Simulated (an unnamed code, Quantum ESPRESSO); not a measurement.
# Al(111), 4 layers, one monolayer of Na on fcc sites: capacitance across a vacuum gap, part 2 of 6

Wanted: the capacitance of Al(111), 4 layers, one monolayer of Na on fcc sites by the effective screening medium.

Quantum ESPRESSO 7.5; plane-wave DFT, PBE, GBRV ultrasoft pseudopotentials; geometry by the unnamed code with PAW datasets.

So far. Step 2 (Geometry from the unnamed code): The relaxation lowers the energy by 41 meV an atom. Held were the atoms numbered 1 and 2; the forces quoted are those on the free ones.

## Step 3: SCF with pw.x: charge -0.0213 e

ESM with bc3 puts vacuum below and a metal electrode at the cell's upper end, z = c/2, which holds the counter charge and sets the zero of potential. tot_charge counts missing electrons, so a negative value adds electrons. The energies and forces that the log prints for charged cells are not used here.

Level of this step: plane-wave DFT, PBE, GBRV ultrasoft pseudopotentials (Quantum ESPRESSO 7.5).

q0.in

```
&control
  prefix = 'q0'
  outdir = './out'
  pseudo_dir = './pseudo'
  calculation = 'scf'
  tprnfor = .true.
/
&system
  ibrav = 0
  nat = 5
  ntyp = 2
  ecutwfc = 40
  ecutrho = 200
  occupations = 'smearing'
  smearing = 'mv'
  degauss = 0.02
  assume_isolated = 'esm'
  esm_bc = 'bc3'
  tot_charge = -0.0213
/
&electrons
  conv_thr = 1e-08
  mixing_beta = 0.4
  electron_maxstep = 120
  mixing_mode = 'local-TF'
/
ATOMIC_SPECIES
  Al  26.9815  al_pbe_v1.uspp.F.UPF
  Na  22.9898  na_pbe_v1.5.uspp.F.UPF
CELL_PARAMETERS angstrom
  2.86378246382125 0.00000000000000 0.00000000000000
  1.43189123191063 2.48010836458159 0.00000000000000
  0.00000000000000 0.00000000000000 25.01480577070000
ATOMIC_POSITIONS crystal
  Al  -0.000000000000 -0.000000000000 -0.083461359830
  Al  0.333333333333 0.333333333333 0.010014024870
  Al  0.666666666667 0.666666666667 0.101837059967
  Al  -0.000000000000 -0.000000000000 0.195082409904
  Na  0.333333333333 0.333333333333 0.309495495447
K_POINTS automatic
  12 12 1 0 0 0
```

Command:

```sh
> OMP_NUM_THREADS=1 mpirun -n 2 pw.x -nk 2 -in q0.in > q0.out
```

Output:

```text
Program PWSCF v.7.5 starts
[citation notice left out]

     Parallel version (MPI & OpenMP), running on       2 processor cores
     Number of MPI processes:                 2
     Threads/MPI process:                     1

     MPI processes distributed on     1 nodes
[...]
Current dimensions of program PWSCF are:
     Max number of different atomic species (ntypx) = 10
     Max number of k-points (npk) =  40000
     Max angular momentum in pseudopotentials (lmaxx) =  4
     Message from routine setup:
     using ibrav=0 with symmetry is DISCOURAGED, use correct ibrav instead

     K-points division:     npool     =       2
     Subspace diagonalization in iterative solution of the eigenvalue problem:
     a serial algorithm will be used

     G-vector sticks info
     --------------------
     sticks:   dense  smooth     PW     G-vecs:    dense   smooth      PW
     Sum         409     313    109                57153    40823    7657

     Using Slab Decomposition

     bravais-lattice index     =            0
     lattice parameter (alat)  =       5.4118  a.u.
     unit-cell volume          =    1198.9592 (a.u.)^3
     number of atoms/cell      =            5
     number of atomic types    =            2
     number of electrons       =        21.02
     number of Kohn-Sham states=           15
     kinetic-energy cutoff     =      40.0000  Ry
     charge density cutoff     =     200.0000  Ry
     scf convergence threshold =      1.0E-08
     mixing beta               =       0.4000
     number of iterations used =            8  local-TF  mixing
     Exchange-correlation=  SLA  PW   PBX  PBC
                           (   1   4   3   4   0   0   0)

     Effective Screening Medium Method
     =================================
     Boundary Conditions: Vacuum-Slab-Metal
     total charge in unit cell        =  -0.0213
     grid points for fit at edges     =        4

     celldm(1)=   5.411765  celldm(2)=   0.000000  celldm(3)=   0.000000
     celldm(4)=   0.000000  celldm(5)=   0.000000  celldm(6)=   0.000000

     crystal axes: (cart. coord. in units of alat)
               a(1) = (   1.000000   0.000000   0.000000 )
               a(2) = (   0.500000   0.866025   0.000000 )
               a(3) = (   0.000000   0.000000   8.734883 )

     reciprocal axes: (cart. coord. in units 2 pi/alat)
               b(1) = (  1.000000 -0.577350  0.000000 )
               b(2) = (  0.000000  1.154701  0.000000 )
               b(3) = (  0.000000  0.000000  0.114483 )

     PseudoPot. # 1 for Al read from file:
     ./pseudo/al_pbe_v1.uspp.F.UPF
     Pseudo is Ultrasoft + core correction, Zval =  3.0
     Generated by new atomic code, or converted to UPF format
     Using radial grid of  893 points,  3 beta functions with:
                l(1) =   0
                l(2) =   1
                l(3) =   2
     Q(r) pseudized with  8 coefficients,  rinner =    0.900   0.900   0.900
                                                       0.900   0.900

     PseudoPot. # 2 for Na read from file:
     ./pseudo/na_pbe_v1.5.uspp.F.UPF
     Pseudo is Ultrasoft, Zval =  9.0
     Generated by new atomic code, or converted to UPF format
     Using radial grid of  819 points,  5 beta functions with:
                l(1) =   0
                l(2) =   0
                l(3) =   1
                l(4) =   1
                l(5) =   2
     Q(r) pseudized with  8 coefficients,  rinner =    1.250   1.250   1.250
                                                       1.250   1.250

     atomic species   valence    mass     pseudopotential
     Al                3.00    26.98150     Al( 1.00)
     Na                9.00    22.98980     Na( 1.00)

      6 Sym. Ops. (no inversion) found

   Cartesian axes

     site n.     atom                  positions (alat units)
         1        Al     tau(   1) = (  -0.0000000  -0.0000000  -0.7290252  )
         2        Al     tau(   2) = (   0.5000000   0.2886751   0.0874713  )
         3        Al     tau(   3) = (   1.0000000   0.5773503   0.8895348  )
         4        Al     tau(   4) = (   0.0000000   0.0000000   1.7040221  )
         5        Na     tau(   5) = (   0.5000000   0.2886751   2.7034071  )

     number of k points=    19  Marzari-Vanderbilt smearing, width (Ry)=  0.0200
                       cart. coord. in units 2pi/alat
        k(    1) = (   0.0000000   0.0000000   0.0000000), wk =   0.0138889
        k(    2) = (   0.0000000   0.0962250   0.0000000), wk =   0.0833333
        k(    3) = (   0.0000000   0.1924501   0.0000000), wk =   0.0833333
        k(    4) = (   0.0000000   0.2886751   0.0000000), wk =   0.0833333
        k(    5) = (   0.0000000   0.3849002   0.0000000), wk =   0.0833333
        k(    6) = (   0.0000000   0.4811252   0.0000000), wk =   0.0833333
        k(    7) = (   0.0000000  -0.5773503   0.0000000), wk =   0.0416667
        k(    8) = (   0.0833333   0.1443376   0.0000000), wk =   0.0833333
        k(    9) = (   0.0833333   0.2405626   0.0000000), wk =   0.1666667
        k(   10) = (   0.0833333   0.3367877   0.0000000), wk =   0.1666667
[...]
k(   19) = (   0.3333333  -0.5773503   0.0000000), wk =   0.0277778

     Dense  grid:    57153 G-vectors     FFT dimensions: (  25,  25, 216)

     Smooth grid:    40823 G-vectors     FFT dimensions: (  24,  24, 192)

     Initial potential from superposition of free atoms

     starting charge      20.9838, renormalised to      21.0213

     negative rho (up, down):  2.361E-04 0.000E+00
     Starting wfcs are   21 randomized atomic wfcs

     Self-consistent Calculation

     iteration #  1     ecut=    40.00 Ry     beta= 0.40
     Davidson diagonalization with overlap
     ethr =  1.00E-02,  avg # of iterations =  5.2

     negative rho (up, down):  2.471E-05 0.000E+00

     total energy              =    -121.95944343 Ry
     estimated scf accuracy    <       0.61067108 Ry

     iteration #  2     ecut=    40.00 Ry     beta= 0.40
[...]
negative rho (up, down):  4.224E-08 0.000E+00

[...]
total energy              =    -122.02558123 Ry
     estimated scf accuracy    <       0.28785662 Ry

     iteration #  3     ecut=    40.00 Ry     beta= 0.40
[...]
negative rho (up, down):  1.159E-04 0.000E+00

[...]
iteration #  7     ecut=    40.00 Ry     beta= 0.40
[...]
negative rho (up, down):  1.306E-05 0.000E+00

[...]
total energy              =    -122.11071653 Ry
     estimated scf accuracy    <       0.00495625 Ry

     iteration #  8     ecut=    40.00 Ry     beta= 0.40
[...]
c_bands:  1 eigenvalues not converged
[...]
negative rho (up, down):  2.103E-05 0.000E+00

[...]
total energy              =    -122.10961704 Ry
     estimated scf accuracy    <       0.00332256 Ry

     iteration #  9     ecut=    40.00 Ry     beta= 0.40
[...]
c_bands:  1 eigenvalues not converged
     c_bands:  1 eigenvalues not converged
     c_bands:  1 eigenvalues not converged
     c_bands:  1 eigenvalues not converged
     c_bands:  1 eigenvalues not converged
[...]
negative rho (up, down):  4.278E-06 0.000E+00

[...]
total energy              =    -122.11031614 Ry
     estimated scf accuracy    <       0.00410310 Ry

     iteration # 10     ecut=    40.00 Ry     beta= 0.40
[...]
c_bands:  1 eigenvalues not converged
[...]
negative rho (up, down):  6.573E-06 0.000E+00

[...]
total energy              =    -122.11071338 Ry
     estimated scf accuracy    <       0.00664171 Ry

     iteration # 11     ecut=    40.00 Ry     beta= 0.40
[...]
negative rho (up, down):  1.268E-08 0.000E+00

[...]
total energy              =    -122.11045505 Ry
     estimated scf accuracy    <       0.00224501 Ry

     iteration # 12     ecut=    40.00 Ry     beta= 0.40
[...]
c_bands:  1 eigenvalues not converged
     c_bands:  1 eigenvalues not converged
[...]
negative rho (up, down):  2.279E-04 0.000E+00

[...]
total energy              =    -122.10981237 Ry
     estimated scf accuracy    <       0.00336226 Ry

     iteration # 13     ecut=    40.00 Ry     beta= 0.40
[...]
c_bands:  1 eigenvalues not converged
[...]
negative rho (up, down):  1.675E-03 0.000E+00

[...]
total energy              =    -122.10980693 Ry
     estimated scf accuracy    <       0.00211224 Ry

     iteration # 14     ecut=    40.00 Ry     beta= 0.40
[...]
c_bands:  2 eigenvalues not converged
[...]
negative rho (up, down):  1.258E-03 0.000E+00

[...]
total energy              =    -122.10946280 Ry
     estimated scf accuracy    <       0.00017472 Ry

[...]
iteration # 19     ecut=    40.00 Ry     beta= 0.40
[...]
c_bands:  1 eigenvalues not converged
     c_bands:  1 eigenvalues not converged
     c_bands:  1 eigenvalues not converged
     c_bands:  1 eigenvalues not converged
[...]
negative rho (up, down):  2.952E-05 0.000E+00

[...]
total energy              =    -122.10869020 Ry
     estimated scf accuracy    <       0.00001165 Ry

     iteration # 20     ecut=    40.00 Ry     beta= 0.40
[...]
negative rho (up, down):  1.441E-04 0.000E+00

[...]
total energy              =    -122.10869939 Ry
     estimated scf accuracy    <       0.00002997 Ry

     iteration # 21     ecut=    40.00 Ry     beta= 0.40
[...]
negative rho (up, down):  8.491E-05 0.000E+00

[...]
total energy              =    -122.10863067 Ry
     estimated scf accuracy    <       0.00000454 Ry

     iteration # 22     ecut=    40.00 Ry     beta= 0.40
[...]
negative rho (up, down):  7.688E-05 0.000E+00

[...]
total energy              =    -122.10863473 Ry
     estimated scf accuracy    <       0.00000130 Ry

     iteration # 23     ecut=    40.00 Ry     beta= 0.40
[...]
c_bands:  1 eigenvalues not converged
[...]
negative rho (up, down):  8.607E-05 0.000E+00

[...]
total energy              =    -122.10860939 Ry
     estimated scf accuracy    <       0.00000024 Ry

     iteration # 24     ecut=    40.00 Ry     beta= 0.40
[...]
negative rho (up, down):  1.027E-04 0.000E+00

[...]
total energy              =    -122.10861736 Ry
     estimated scf accuracy    <       0.00000019 Ry

     iteration # 25     ecut=    40.00 Ry     beta= 0.40
[...]
negative rho (up, down):  9.548E-05 0.000E+00

[...]
total energy              =    -122.10860212 Ry
     estimated scf accuracy    <       0.00000013 Ry

     iteration # 26     ecut=    40.00 Ry     beta= 0.40
[...]
negative rho (up, down):  9.588E-05 0.000E+00

[...]
End of self-consistent calculation

          k = 0.0000 0.0000 0.0000 (  5243 PWs)   bands (ev):

   -55.3252 -27.2135 -27.1224 -27.1224 -12.9381 -11.8829 -10.3109  -8.1735
    -6.0323  -4.4157  -2.6710  -0.7614   0.5246   1.6613   2.0449

          k = 0.0000 0.0962 0.0000 (  5205 PWs)   bands (ev):

   -55.3225 -27.2097 -27.1448 -27.1272 -12.7712 -11.7168 -10.1459  -8.0091
    -5.8691  -4.2454  -2.5160  -0.6025   0.6851   1.8201   2.2102

          k = 0.0000 0.1925 0.0000 (  5171 PWs)   bands (ev):

   -55.3152 -27.2057 -27.1992 -27.1401 -12.2715 -11.2194  -9.6521  -7.5177
    -5.3826  -3.7394  -2.0553  -0.1372   1.1515   2.2590   2.6667

          k = 0.0000 0.2887 0.0000 (  5135 PWs)   bands (ev):

   -55.3053 -27.2876 -27.1849 -27.1578 -11.4421 -10.3941  -8.8334  -6.7060
    -4.5819  -2.9169  -1.3376   0.0213   0.8136   1.1352   2.0032

          k = 0.0000 0.3849 0.0000 (  5124 PWs)   bands (ev):

   -55.2953 -27.3682 -27.1753 -27.1706 -10.2881  -9.2466  -7.6975  -5.5926
    -3.5112  -2.6076  -1.8071  -1.4323  -0.1609   0.0265   1.7562

          k = 0.0000 0.4811 0.0000 (  5068 PWs)   bands (ev):

   -55.2880 -27.4266 -27.1882 -27.1602  -8.8176  -7.7867  -6.2661  -5.0242
    -4.2827  -3.7068  -2.4114  -1.9558  -0.4422  -0.1865   1.2518

[...]
the Fermi energy is    -2.1334 ev

!    total energy              =    -122.10858325 Ry
     estimated scf accuracy    <          5.3E-09 Ry
     smearing contrib. (-TS)   =       0.00033489 Ry
     internal energy E=F+TS    =    -122.10891814 Ry

     The total energy is F=E-TS. E is the sum of the following terms:
     one-electron contribution =   -5255.40076571 Ry
     hartree contribution      =    2628.41706810 Ry
     xc contribution           =     -31.43030573 Ry
     ewald contribution        =    2536.30508520 Ry

     convergence has been achieved in  26 iterations

     negative rho (up, down):  9.588E-05 0.000E+00

     Forces acting on atoms (cartesian axes, Ry/au):

     atom    1 type  1   force =     0.00000000    0.00000000   -0.00023475
     atom    2 type  1   force =    -0.00000000   -0.00000000   -0.00014281
     atom    3 type  1   force =    -0.00000000   -0.00000000    0.00008768
     atom    4 type  1   force =     0.00000000    0.00000000   -0.00032796
     atom    5 type  2   force =    -0.00000000   -0.00000000   -0.00016337

     Total force =     0.000466     Total SCF correction =     0.000143
     SCF correction compared to forces is large: reduce conv_thr to get better values

[...]
=------------------------------------------------------------------------------=
   JOB DONE.
=------------------------------------------------------------------------------=
[...]
```

Numbers from this step:

* Fermi energy: -2.133 eV
* slope of the potential below: -0.007913 eV/Å
* vacuum line at the lower end of the cell, over the Fermi level: 4.145 eV
* slope of the potential above: -0.5157 eV/Å
* vacuum line at the upper end of the cell, over the Fermi level: 2.141 eV

The potential energy, planar mean oscillates, so the rows of the table below give means over windows of 2.32 Å about each position, cut where the curve ends. Its maxima inside the range that stand out by 2 % of the span (Å: eV): -0.9: -0.454, 1.4: -0.640, 3.7: -0.483, 6.4: 1.56, 7.8: 39.9. Its minima: -2.1: -14.1, 0.2: -14.2, 2.5: -14.2, 4.9: -14.1, 7.0: -0.889, 8.6: -1.18.

Electrostatic potential energy of an electron; zero at the Fermi level. Potential energy, planar mean against z; means over each step:

```csv
z (Å),"potential energy, planar mean (eV)"
-11.35,4.14
-9.03,4.12
-6.71,4.10
-4.39,3.56
-2.07,-6.60
0.25,-6.80
2.57,-6.80
4.89,-6.60
7.21,13.9
9.53,1.94
11.85,2.62
```

The run needed 26 iterations to bring the estimated error under 1e-08 Ry.

Inside the slab this potential holds the local part of the pseudopotentials, which can be repulsive at the nuclei; only its value in the vacuum has a meaning of its own.

Gauss's law asks for a slope of 180.95 q/A = -0.543 eV/Å in the gap; the run gives -0.516.

(Part 2 of 6 ends here.)

[Logs are printed without paths, hosts, clocks, repeated set-up lines and the standing remarks that a program may print on its own settings, such as how far it seeks lower states.]

[Hosts, paths, dates, database ids (printed as entryN), source tags and the programs' standing remarks are cut or masked in the printed files.]

[Maps of the electrostatic potential energy from the unnamed code leave out the sawtooth potential of an applied field or a dipole correction, so their vacuum need not be flat; planar profiles and work functions include it.]
